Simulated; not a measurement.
# Electron–phonon scattering in VW2 in the C11b ordering

How good a conductor is VW2 in the C11b ordering when only phonons scatter, and how much computing does the answer need?

Program: an electronic-structure code. Level of theory: DFT LDA, scalar-relativistic, plane waves, PAW. Results are calculated unless marked as measured.

The structure was built from a prototype and need not be the compound's stable phase.

### 1. Starting point

It takes space group I4/mmm (No. 139, tetragonal). The conventional cell has a = 3.115 Å, b = 3.115 Å, c = 9.344 Å, α = 90.00°, β = 90.00°, γ = 90.00°. Nearest to V lie 8 W at 2.70 Å. W has 4 V at 2.70 Å and 4 W at 2.70 Å nearest. Farther neighbours are not listed.

### 2. Quick single point

A single point on a coarse mesh shows the starting pressure, whether the crystal is a metal and what a step costs.

Input file input.yaml:

```yaml
crystal:
  lattice:
    - [3.11472, 0.0, 0.0]
    - [0.0, 3.11472, 0.0]
    - [1.55736, 1.55736, 4.67209]
  atoms:
    - { symbol: V, position: [0.0, 0.0, 0.0] }
    - { symbol: W, position: [0.66666667, 0.66666667, 0.66666667] }
    - { symbol: W, position: [0.33333333, 0.33333333, 0.33333333] }
kpoints:
  mp_grid: { grid: [6, 6, 6] }
hamiltonian:
  xc: lda
scf:
  occupations: { method: gaussian, width: 0.1 }
output:
  forces: true
  stress: true
  eigenvalues: true
```

Run with:

```sh
$ dft run input.yaml --threads 4 --pin off --max-ram 8192MiB --backend cpu --events-out ev --progress --plain --runs-dir out
```

Numbers of over 12 decimals in the logs are rounded to 6 here.

What it wrote:

```text
[the first part of the log is left out]
Entropy (-TS):   -0.007100 eV (-2.367 meV/atom)
Fermi energy:    19.990590 eV
--- Per-component energies (eV) ---
  E_band       = -318.445336
  E_kinetic    = 1236.428649
  E_local      = -2120.704265  (includes V_loc(G=0)·N_el)
  E_nonlocal   = -28.659571
  E_hartree    = 847.536770
  E_xc         = -659.422695
  E_vxc        = -642.791077  (∫ρ·V_xc dr)
  E_paw        = -17680.196592  (= ΣΔE_a)
  E_vpaw       = -457.794239  (= ΣTr[D̂ρ^β])
  E_aug_tail   = 0.000111  (compensation charges beyond the density's cutoff)
  E_ewald      = -4716.248609
  E_core_change = 0.912456  (= ΣΔE_core)
  E_smearing   = -0.007100  (= −TS)
  E_closure    = -0.000000  (closes the sum)
  Σ components = -23120.360847   (vs F -23120.360847, Δ=0.00e0)
--- Forces (eV/Å), atoms counted from 1 ---
  atom   1  V     -0.00000000     0.00000000     0.00000000
  atom   2  W      0.00000000     0.00000000     0.43540472
  atom   3  W     -0.00000000     0.00000000    -0.43540472
  max |Σ_I F_I| component: 1.11e-16 eV/Å
--- Stress (GPa, compression-positive) ---
      -11.532115      -0.000000      -0.000000
       -0.000000     -11.532115      -0.000000
       -0.000000      -0.000000     -13.693376
  P = ⅓ Tr σ = -12.2525 GPa (-122.525 kbar)
--- Band table (eV; the first three rows and the last of 30) ---
  k-point 0: bands = ["-53.4171", "-53.2661", "-43.2323", "-17.9467", "-17.7381", "-17.7381", "-17.6791", "-17.5327", "-17.5327", "-17.0432", "-17.0341", "-17.0341", "11.6444", "15.9163", "16.0274", "17.2512", "17.3891", "19.6628", "19.6628", "19.6894", "21.3473", "21.3473", "21.7280", "21.7280", "22.3571"]
  k-point 1: bands = ["-53.4157", "-53.2676", "-43.2324", "-17.9296", "-17.7824", "-17.7824", "-17.6492", "-17.4657", "-17.4657", "-17.0934", "-17.0565", "-17.0565", "11.9115", "15.6672", "15.7423", "16.8634", "17.9137", "19.6208", "19.6208", "19.8082", "20.6238", "20.6238", "22.1276", "22.1625", "22.4141"]
  k-point 2: bands = ["-53.4127", "-53.2707", "-43.2325", "-17.8978", "-17.8395", "-17.8395", "-17.5551", "-17.3434", "-17.3434", "-17.2256", "-17.1210", "-17.1210", "12.6383", "15.1315", "15.3930", "15.9584", "18.9542", "19.5270", "19.5270", "20.1034", "20.1034", "20.1565", "21.2866", "21.4147", "22.5625"]
  k-point 29: bands = ["-53.3216", "-53.3161", "-43.2128", "-18.2172", "-18.1436", "-17.6637", "-17.6542", "-17.5188", "-17.4947", "-17.3929", "-17.1730", "-17.0784", "15.2585", "15.9175", "17.0379", "17.2878", "18.1323", "18.2664", "18.4661", "20.0321", "20.9545", "22.1036", "22.1985", "22.8623", "23.8116"]
```

It took 0.71 s on 4 threads of Intel Xeon Platinum 8375C at 2.90GHz (Ice Lake), shared host; peak memory 0.41 GiB; 1.9 s of CPU time.

This run has no spin polarisation, although V can carry a moment.

This step gave:

| Item | Value |
| --- | --- |
| pressure | -12.25 GPa |
| volume per atom | 15.11 Å³ |
| metallic on mesh | yes |
| gap on the k-mesh | 0 eV |

The start is at -12 GPa on this mesh and has no gap.

### 3. Rough relaxation

The start is far from rest, so a relaxation with loose thresholds does the first part.

Edit input.yaml of step 2 so:

```diff
@@ -19 +19,6 @@
   eigenvalues: true
+relax:
+  adjacent_minimum: "off"
+  f_tol: 0.05
+  max_steps: 80
+  cell: { stress_tol: 0.5 }
```

What it wrote:

```text
[...]
Crystal: 3 atoms, lattice volume = 45.326 Å³
Basis set: ecut = 420 eV, 891 PW (Γ)
Bands: 25, of which v1, the nominal top of the filled ones, is band 21 counted from 1 (20 counted from 0)
Symmetry: 16 space group operations
[...]
k-points: 30 of 216
[...]
SCF iter   1: F=—  HF=-23120.369746 eV  |F-HF|=—  |Δ(HF+E_count)|=         —  Δρ=1.27e-2  dr2=1.13e-1  ethr=1.77e-3  ⟨swp⟩=4.7  Hψ=2977  notcnv=0
[...]
SCF iter   6: F=-23120.360847 eV  HF=-23120.360847 eV  |F-HF|=2.18e-8  |Δ(HF+E_count)|=   4.78e-9  Δρ=6.73e-6  dr2=2.98e-8  ethr=2.44e-10  ⟨swp⟩=6.2  Hψ=2902  notcnv=0
SCF 1 converged in 6 iterations: F = -23120.360847 eV  dr2 = 2.98e-8
[...]
relax step   1: F+E_penalty+E_count = -23120.36084669 eV  Δ(F+E_penalty+E_count) = +0.000e0 eV  max|allowed force component| = 4.354e-1 eV/Å  Δτ_max = 0.0000 Å  P = -12.253 GPa  Ω = 45.326 Å³  (6 SCF iters, dr2 threshold 1.00e-7 eV, accepted)
Crystal: 3 atoms, lattice volume = 40.444 Å³
Basis set: ecut = 420 eV, 779 PW (Γ)
[...]
iter 1 solved again at ethr=1.46e-3 eV; its pass at ethr=3.10e-3 eV (dr2=5.99e-1 eV) is discarded
[...]
SCF iter   6: F=-23120.270958 eV  HF=-23120.270958 eV  |F-HF|=1.06e-7  |Δ(HF+E_count)|=   5.60e-7  Δρ=1.63e-5  dr2=1.51e-7  ethr=7.32e-10  ⟨swp⟩=7.1  Hψ=3516  notcnv=0
the search or the solves at the SCF's close seem to have found levels that the self-consistency loop had missed (the run counts 1). By its estimate they hold under 1e-12 electrons; where the run keeps them, the occupations were computed again with them
SCF 2 converged in 6 iterations: F = -23120.270958 eV  dr2 = 1.51e-7
relax step   2: F+E_penalty+E_count = -23120.27095757 eV  Δ(F+E_penalty+E_count) = +8.989e-2 eV  max|allowed force component| = 1.699e-1 eV/Å  Δτ_max = 0.0360 Å  P = +22.127 GPa  Ω = 40.444 Å³  energy of the carried Pulay correction = +1.628e-3 eV  (6 SCF iters, dr2 threshold 3.00e-7 eV, rejected (line search))
Crystal: 3 atoms, lattice volume = 43.407 Å³
Basis set: ecut = 420 eV, 859 PW (Γ)
[...]
SCF iter   8: F=-23120.455970 eV  HF=-23120.455970 eV  |F-HF|=2.18e-11  |Δ(HF+E_count)|=  5.86e-10  Δρ=4.22e-7  dr2=5.07e-11  ethr=7.32e-12  ⟨swp⟩=4.0  Hψ=2167  notcnv=0
SCF 3 converged in 8 iterations: F = -23120.455970 eV  dr2 = 5.07e-11
relax step   3: F+E_penalty+E_count = -23120.45596984 eV  Δ(F+E_penalty+E_count) = -9.512e-2 eV  max|allowed force component| = 7.053e-2 eV/Å  Δτ_max = 0.0200 Å  P = -1.243 GPa  Ω = 43.407 Å³  energy of the carried Pulay correction = +6.187e-4 eV  (8 SCF iters, accepted)
[...]
relax step   4: F+E_penalty+E_count = -23120.45718248 eV  Δ(F+E_penalty+E_count) = -1.213e-3 eV  max|allowed force component| = 1.340e-2 eV/Å  Δτ_max = 0.0033 Å  P = -0.065 GPa  Ω = 43.220 Å³  energy of the carried Pulay correction = +6.804e-4 eV  (6 SCF iters, dr2 threshold 3.00e-7 eV, accepted)
[...]
SCF iter   6: F=-23120.456620 eV  HF=-23120.456620 eV  |F-HF|=7.28e-12  |Δ(HF+E_count)|=    0.00e0  Δρ=5.42e-8  dr2=1.48e-12  ethr=1.00e-12  ⟨swp⟩=1.6  Hψ=1667  notcnv=0
SCF 5 converged in 6 iterations: F = -23120.456620 eV  dr2 = 1.48e-12
relax step   5: F+E_penalty+E_count = -23120.45661990 eV  Δ(F+E_penalty+E_count) = +5.626e-4 eV  max|allowed force component| = 1.319e-2 eV/Å  Δτ_max = 0.0000 Å  P = -0.082 GPa  Ω = 43.220 Å³  stress off target by 1.15e-1 GPa  SCF on the basis re-selected at this cell (its energy is not comparable with the rows above)  (6 SCF iters)
basis re-selected at this cell: Δ(F+E_penalty+E_count) = +5.626e-4 eV, ΔP = -0.016 GPa vs the last step (what re-selecting the basis moved, of the pressure what is left beyond the Pulay correction that the steps carried, after the strain that the cell walked since its last selection, with what the two solves' SCF thresholds leave and, on support functions, any second-order correction that the steps lacked; it is no m [...]
SCF converged after 6 iterations
Free energy (F): -23120.456620 eV
[...]
Internal energy: -23120.447448 eV  (E = F + TS)
E sigma→0 (E₀):  -23120.452034 eV
Entropy (-TS):   -0.009172 eV (-3.057 meV/atom)
Fermi energy:    21.114449 eV
[...]
--- Forces (eV/Å), atoms counted from 1 ---
  atom   1  V      0.00000000    -0.00000000     0.00000000
  atom   2  W      0.00000000     0.00000000    -0.01318522
  atom   3  W      0.00000000     0.00000000     0.01318522
  max |Σ_I F_I| component: 3.16e-30 eV/Å
--- Stress (GPa, compression-positive) ---
       -0.064713      -0.000000       0.000000
       -0.000000      -0.064713       0.000000
        0.000000       0.000000      -0.115239
  P = ⅓ Tr σ = -0.0816 GPa (-0.816 kbar)
--- Band table (eV; the first three rows and the last of 30) ---
  k-point 0: bands = [... 17 lower, 20.7593, 20.7887, 20.7887, 22.5599, 22.5599, 22.8907, 22.8907, 23.6337]
  k-point 1: bands = [... 17 lower, 20.7295, 20.7295, 20.8860, 21.7605, 21.7605, 23.3872, 23.4879, 23.7132]
  k-point 2: bands = [... 17 lower, 20.5882, 20.5882, 21.2318, 21.2318, 21.2560, 22.4730, 22.6528, 23.8910]
  k-point 29: bands = [... 17 lower, 19.3681, 19.5597, 21.2196, 22.2099, 23.3602, 23.4516, 24.0706, 25.2487]
--- Relaxed structure (4 steps of the walk, 3 accepted, 1 SCFs on fresh bases) ---
  F+E_penalty+E_count = -23120.45661990 eV   max|allowed force component| = 1.319e-2 eV/Å   (the final SCF, on the basis selected at the relaxed cell)
  cell:  # Å, volume = 43.2197 Å³
    - [3.070972, 0, 0.0]
    - [0, 3.070972, 0]
    - [1.535486, 1.535486, 4.582796]
  atoms:
    - { symbol: V, position: [0, 0, 0] }
    - { symbol: W, position: [0.664172, 0.664172, 0.671657] }
    - { symbol: W, position: [0.335828, 0.335828, 0.328343] }
```

The job ended after 3.5 s (4 threads; peak memory 0.44 GiB; 11 s of CPU time).

The steps of the relaxation:

```
step  energy less that of the first step (eV)  largest force component (eV/Å)  pressure (GPa)  volume (Å³)
   1                                   0.0000                          0.4354          -12.25        45.33
   2                                   0.0899                          0.1699           22.13        40.44
   3                                  -0.0951                          0.0705           -1.24        43.41
   4                                  -0.0963                          0.0134           -0.07        43.22
  5*                                  -0.0958                          0.0132           -0.08        43.22
```

Relaxation steps marked * repeat the geometry before them on a plane-wave basis chosen anew for their cell, so energy and pressure can jump there. Relaxation step 2 was tried and not accepted.

Forces are held to the 16 operations that the run works with; a distortion that breaks them can't arise in this run.

```
conventional cell, symmetrised  before  after  change
                         a (Å)   3.115  3.071  -1.4 %
                         b (Å)   3.115  3.071  -1.4 %
                         c (Å)   9.344  9.166  -1.9 %
              volume (Å³/atom)   15.11  14.41  -4.6 %
```

The atoms that moved most (Å, as changes of fractional coordinates times the final cell):

```
atom     dx     dy      dz  length
  W3  0.000  0.000  -0.023   0.023
  W2  0.000  0.000   0.023   0.023
```

Final coordinates:

```
V W
1.0
     3.07097    0.00000    0.00000
     0.00000    3.07097    0.00000
     1.53549    1.53549    4.58280
V W
1 2
Direct
  0.00000 0.00000 0.00000
  0.66417 0.66417 0.67166
  0.33583 0.33583 0.32834
```

Numbers from this step:

| Item | Value |
| --- | --- |
| pressure | -0.08155 GPa |
| volume per atom | 14.41 Å³ |

The largest force is now 0.013 eV/Å and the largest stress component 0.12 GPa.

### 4. Relaxation

Lattice constant and positions set the bands and the force constants, so the cell is relaxed first.

Input file input.yaml:

```yaml
crystal:
  lattice:
    - [3.0709717435, 0.0, 0.0]
    - [0.0, 3.0709717435, 0.0]
    - [1.5354858718, 1.5354858718, 4.5827964605]
  atoms:
    - { symbol: V, position: [0.0, 0.0, 0.0] }
    - { symbol: W, position: [0.6641716466, 0.6641716466, 0.6716567068] }
    - { symbol: W, position: [0.3358283534, 0.3358283534, 0.3283432932] }
kpoints:
  mp_grid: { grid: [10, 10, 10] }
hamiltonian:
  xc: lda
scf:
  occupations: { method: gaussian, width: 0.1 }
output:
  forces: true
  stress: true
  eigenvalues: true
  write_density: true
  write_potential: true
  elf: true
  volumetric_format: npy
relax:
  adjacent_minimum: "off"
  f_tol: 0.005
  max_steps: 80
  cell: { stress_tol: 0.05 }
```

What it wrote:

```text
[the first part of the log is left out]
  E_paw        = -17681.212720  (= ΣΔE_a)
  E_vpaw       = -459.204047  (= ΣTr[D̂ρ^β])
  E_aug_tail   = 0.000131  (compensation charges beyond the density's cutoff)
  E_ewald      = -4795.480483
  E_core_change = 0.912456  (= ΣΔE_core)
  E_smearing   = -0.005785  (= −TS)
  E_closure    = -0.000000  (closes the sum)
  Σ components = -23120.464115   (vs F -23120.464115, Δ=0.00e0)
--- Forces (eV/Å), atoms counted from 1 ---
  atom   1  V     -0.00000000     0.00000000     0.00000000
  atom   2  W      0.00000000     0.00000000     0.00456879
  atom   3  W     -0.00000000    -0.00000000    -0.00456879
  max |Σ_I F_I| component: 8.67e-19 eV/Å
--- Stress (GPa, compression-positive) ---
       -0.009635      -0.000000       0.000000
       -0.000000      -0.009635       0.000000
        0.000000       0.000000       0.005728
  P = ⅓ Tr σ = -0.0045 GPa (-0.045 kbar)
--- Band table (eV; the first three rows and the last of 102) ---
[...]
--- Relaxed structure (3 steps of the walk, 2 accepted, 1 SCFs on fresh bases) ---
[...]
cell:  # Å, volume = 43.1311 Å³
    - [3.067706, 0, -1.6734964926323136e-11]
    - [0, 3.067706, -1.6734965068658954e-11]
    - [1.533853, 1.533853, 4.583139]
  atoms:
    - { symbol: V, position: [0, 0, 0] }
    - { symbol: W, position: [0.664170, 0.664170, 0.671659] }
    - { symbol: W, position: [0.335830, 0.335830, 0.328341] }
```

Elapsed: 6.8 s, on 4 threads; peak memory 0.5 GiB; 24 s of CPU time.

Step by step:

```
step  energy less that of the first step (eV)  largest force component (eV/Å)  pressure (GPa)  volume (Å³)
   1                                   0.0000                          0.0064           -0.61        43.22
   2                                   0.0003                          0.0492            0.95        43.00
   3                                  -0.0002                          0.0046            0.00        43.13
   4                                  -0.0002                          0.0046            0.00        43.13
```

The log counts 1 steps on a newly chosen plane-wave basis, not all of them marked here; energy and pressure can jump at such steps. Relaxation step 2 was tried and not accepted.

```
conventional cell, symmetrised  before  after  change
                         a (Å)   3.071  3.068  -0.1 %
                         b (Å)   3.071  3.068  -0.1 %
                         c (Å)   9.166  9.166  +0.0 %
              volume (Å³/atom)   14.41  14.38  -0.2 %
```

Final coordinates:

```cif
data_structure
_symmetry_space_group_name_H-M 'P 1'
_symmetry_Int_Tables_number 1
_cell_length_a 3.0677
_cell_length_b 3.0677
_cell_length_c 5.0706
_cell_angle_alpha 72.392
_cell_angle_beta 72.392
_cell_angle_gamma 90.000
_cell_volume 43.13
loop_
_atom_site_label
_atom_site_type_symbol
_atom_site_fract_x
_atom_site_fract_y
_atom_site_fract_z
_atom_site_occupancy
V1 V 0.00000 0.00000 0.00000 1
W2 W 0.66417 0.66417 0.67166 1
W3 W 0.33583 0.33583 0.32834 1
```

This step gave:

* pressure: -0.004514 GPa
* volume per atom: 14.38 Å³

ELF in the ac plane of the conventional cell at fractional y = 0.000, with atoms of V and W within 0.2 Å of it. It is the smooth field of the valence electrons, not physical close to the nuclei.

Values, 24 rows by 14 columns, each cell a mean:
```
0.73 0.73 0.64 0.37 0.16 0.19 0.34 0.40 0.30 0.16 0.20 0.45 0.69 0.74
0.46 0.43 0.32 0.22 0.23 0.35 0.45 0.48 0.43 0.30 0.22 0.25 0.37 0.44
0.14 0.16 0.22 0.31 0.39 0.45 0.46 0.46 0.46 0.43 0.37 0.28 0.20 0.16
0.32 0.35 0.41 0.46 0.47 0.44 0.40 0.38 0.40 0.45 0.47 0.45 0.39 0.34
0.24 0.27 0.34 0.41 0.45 0.44 0.42 0.41 0.43 0.45 0.45 0.39 0.31 0.26
0.34 0.33 0.31 0.30 0.34 0.40 0.44 0.46 0.44 0.39 0.32 0.29 0.31 0.33
0.60 0.62 0.58 0.43 0.28 0.29 0.38 0.43 0.36 0.26 0.30 0.47 0.62 0.62
0.19 0.39 0.62 0.55 0.30 0.21 0.30 0.37 0.27 0.21 0.37 0.61 0.59 0.34
0.35 0.51 0.66 0.54 0.30 0.23 0.33 0.40 0.30 0.22 0.36 0.59 0.62 0.44
0.59 0.58 0.50 0.36 0.27 0.33 0.43 0.48 0.41 0.30 0.29 0.41 0.54 0.58
0.25 0.26 0.27 0.31 0.37 0.43 0.46 0.46 0.45 0.41 0.35 0.30 0.27 0.26
0.35 0.38 0.43 0.48 0.49 0.45 0.41 0.39 0.42 0.47 0.49 0.47 0.41 0.37
0.26 0.29 0.34 0.41 0.45 0.45 0.43 0.42 0.43 0.45 0.44 0.39 0.32 0.28
0.39 0.37 0.33 0.29 0.31 0.39 0.46 0.49 0.45 0.37 0.30 0.29 0.34 0.38
0.57 0.62 0.61 0.46 0.29 0.28 0.39 0.45 0.36 0.26 0.31 0.51 0.64 0.62
0.18 0.37 0.63 0.56 0.31 0.21 0.31 0.37 0.28 0.21 0.38 0.61 0.59 0.31
0.40 0.55 0.65 0.52 0.28 0.23 0.33 0.39 0.30 0.23 0.35 0.57 0.62 0.49
0.55 0.54 0.45 0.33 0.28 0.35 0.43 0.45 0.41 0.32 0.29 0.38 0.49 0.54
0.23 0.24 0.27 0.33 0.39 0.44 0.44 0.44 0.44 0.42 0.37 0.31 0.26 0.24
0.31 0.34 0.41 0.46 0.47 0.44 0.40 0.39 0.41 0.45 0.47 0.45 0.39 0.33
0.23 0.26 0.34 0.41 0.45 0.44 0.42 0.41 0.43 0.45 0.45 0.39 0.31 0.25
0.21 0.20 0.20 0.24 0.32 0.42 0.47 0.48 0.46 0.39 0.29 0.21 0.19 0.20
0.65 0.62 0.49 0.28 0.19 0.27 0.40 0.46 0.38 0.23 0.19 0.34 0.55 0.63
0.71 0.74 0.67 0.41 0.16 0.16 0.30 0.37 0.26 0.13 0.21 0.50 0.72 0.73
```
Columns run along a (3.1 Å), rows up along c (9.2 Å), edges of the conventional cell, whose origin can differ from the input's. Atoms in or near the plane, at fractional coordinates: V at (0.00, 0.00), W at (0.00, 0.34), W at (0.00, 0.66).

Valence density in the ac plane of the conventional cell at fractional y = 0.000, with atoms of V and W within 0.2 Å of it. It is the smooth field of the valence electrons, not physical close to the nuclei.

Values in e/Å³, 24 rows by 14 columns, each cell a mean:
```
12  9  5  2  1  0  0  0  0  0  1  2  6 10
 3  2  1  1  0  0  0  0  0  0  0  1  2  2
 0  0  0  0  0  0  0  0  0  0  0  0  0  0
 0  0  0  0  0  0  0  0  0  0  0  0  0  0
 0  0  0  0  0  0  0  0  0  0  0  0  0  0
 1  1  1  1  0  0  0  0  0  0  0  1  1  1
 4  4  3  1  1  0  0  0  0  0  1  2  3  4
 4  5  5  3  1  0  0  0  0  1  1  3  5  5
 5  5  4  2  1  0  0  0  0  0  1  3  5  5
 3  3  2  1  1  0  0  0  0  0  1  1  2  3
 1  1  1  0  0  0  0  0  0  0  0  0  1  1
 0  0  0  0  0  0  0  0  0  0  0  0  0  0
 0  0  0  0  0  0  0  0  0  0  0  0  0  0
 2  1  1  1  0  0  0  0  0  0  0  1  1  1
 5  4  3  2  1  0  0  0  0  0  1  2  4  4
 4  5  5  3  1  0  0  0  0  1  1  3  5  5
 5  5  4  2  1  0  0  0  0  0  1  3  4  5
 3  2  2  1  1  0  0  0  0  0  1  1  2  3
 1  1  0  0  0  0  0  0  0  0  0  0  0  1
 0  0  0  0  0  0  0  0  0  0  0  0  0  0
 0  0  0  0  0  0  0  0  0  0  0  0  0  0
 1  1  1  0  0  0  0  0  0  0  0  0  1  1
 6  5  3  1  0  0  0  0  0  0  0  1  3  5
15 12  6  2  1  0  0  0  0  0  1  3  8 13
```
Columns run along a (3.1 Å), rows up along c (9.2 Å), edges of the conventional cell, whose origin can differ from the input's. Atoms in or near the plane, at fractional coordinates: V at (0.00, 0.00), W at (0.00, 0.34), W at (0.00, 0.66).

Electrostatic potential energy in the ac plane of the conventional cell at fractional y = 0.000, with atoms of V and W within 0.2 Å of it. With pseudopotentials it is smooth inside the atoms' cores, unlike the true potential.

Ten even steps from '0' (-47 eV) to '9' (23 eV), each cell a mean:
```
65557999997555
55689999998765
88999999999998
99999999999999
99999999999999
66789999999876
12358999987531
00136899985200
00146899986310
23568999998643
77899999999987
99999999999999
99999999999999
56789999999865
11357999987421
00136899985200
00247899986310
34578999998643
88899999999988
99999999999999
99999999999999
77899999999877
55568999998655
66557999986556
```
Columns run along a (3.1 Å; values clipped at the 3rd and 97th percentile), rows up along c (9.2 Å), edges of the conventional cell, whose origin can differ from the input's. Atoms in or near the plane, at fractional coordinates: V at (0.00, 0.00), W at (0.00, 0.34), W at (0.00, 0.66).

The largest force is now 0.0046 eV/Å and the largest stress component 0.0096 GPa.

(Part 1 of 4 ends here.)

[Logs are printed without paths, hosts, clocks, repeated set-up lines and the standing remarks that a program may print on its own settings, such as how far it seeks lower states.]

[Hosts, paths, dates, database ids (printed as entryN), source tags and the programs' standing remarks are cut or masked in the printed files.]
